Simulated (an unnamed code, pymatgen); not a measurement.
## An unknown phase: cell and symmetry from its lines

Radiation: neutrons of λ = 2.41 Å. One phase. It contains Ca, N and Li. Its calculated density is 2.58 g/cm³.

Simulated with pymatgen: kinematic powder neutron diffraction, constant wavelength, bound coherent scattering lengths of natural elements, Lorentz factor 1/(sin² θ cos θ), nuclear scattering alone; no thermal factor. In this Laue class inequivalent planes fall at the same angle; a line is named by one strong member, which may differ between radiations. Listed are lines of intensity 2 or more between 10° and 110°.

```csv
2θ (°),d (Å),I
29.843,4.6796,2.7
40.227,3.5041,50.4
41.198,3.4250,33.0
44.908,3.1549,15.6
45.443,3.1198,26.9
47.539,2.9896,14.6
54.078,2.6507,3.9
61.995,2.3398,17.6
66.496,2.1978,60.6
72.451,2.0391,100.0
80.144,1.8719,4.7
80.275,1.8693,3.3
86.272,1.7624,16.4
86.906,1.7521,11.1
87.410,1.7440,34.1
89.440,1.7125,6.0
89.819,1.7068,62.9
91.340,1.6845,6.1
103.233,1.5372,62.8
107.301,1.4961,5.6
107.437,1.4948,39.6
```

**Task.** Index the lines, give the cell and say what the absences tell of the space group.

A cell with hexagonal axes accounts for every line: 1/d² = 4(h² + hk + k²)/(3a²) + l²/c². Least squares over the listed lines gives 4/(3a²) = 0.080172 and 1/c² = 0.001268 Å⁻².

```
 2θ (°)  1/d² obs     hkl  1/d² calc
 29.843   0.04566     006    0.04566
 40.227   0.08144     101    0.08144
 41.198   0.08525     012    0.08525
 44.908   0.10047     104    0.10047
 45.443   0.10275     009    0.10274
 47.539   0.11188     015    0.11188
 54.078   0.14232     107    0.14233
 61.995   0.18266  0 0 12    0.18266
 66.496   0.20702  1 0 10    0.20702
 72.451   0.24052     110    0.24052
 80.144   0.28540  0 0 15    0.28540
 80.275   0.28618     116    0.28618
 86.272   0.32196     021    0.32196
 86.906   0.32576     202    0.32576
 87.410   0.32879  0 1 14    0.32879
 89.440   0.34098     024    0.34098
 89.819   0.34326     119    0.34326
 91.340   0.35240     205    0.35240
103.233   0.42317  1 1 12    0.42317
107.301   0.44675  0 1 17    0.44675
107.437   0.44753  0 2 10    0.44753
```

Cell: a = 4.0781 Å, c = 28.0778 Å; volume 404.4 Å³.

All indices obey -h+k+l=3n, so the lattice is rhombohedrally centred (R). The space group sets no further condition on zones or rows. Absences alone leave R3, R-3, R32, R3m and R-3m; intensities must choose among them.

The cell's mass is ρV/1.6605 = 628 u, which 3 × LiCa4N3 (209.27 u each) matches.

The pattern was computed from this structure, LiCa4N3, R-3m (no. 166):

| site | atom | x | y | z |
| --- | --- | --- | --- | --- |
| 6c | Ca | 0 | 0 | 0.7052 |
| 6c | Ca | 0 | 0 | 0.8780 |
| 3a | N | 0 | 0 | 0 |
| 6c | N | 0 | 0 | 0.7897 |
| 3b | Li | 2/3 | 1/3 | 5/6 |

A made-up structure: cell and coordinates come from a PBE relaxation of a made-up starting structure.

Run times and hardware (LiCa4N3), all on 4 threads of Intel Xeon Platinum 8581C at 2.30GHz (Emerald Rapids), shared host:

| program | run | level | atoms | k-mesh | cutoff | wall time |
| --- | --- | --- | --- | --- | --- | --- |
| pymatgen | neutron powder pattern | – | – | – | – | 1 s |
| unnamed code | cell relaxation | PBE | 8 | 7×7×7 | 420 eV | 29 s |

[Logs are printed without paths, hosts, clocks, repeated set-up lines and the standing remarks that a program may print on its own settings, such as how far it seeks lower states.]

[A formula made up here can match a known compound.]
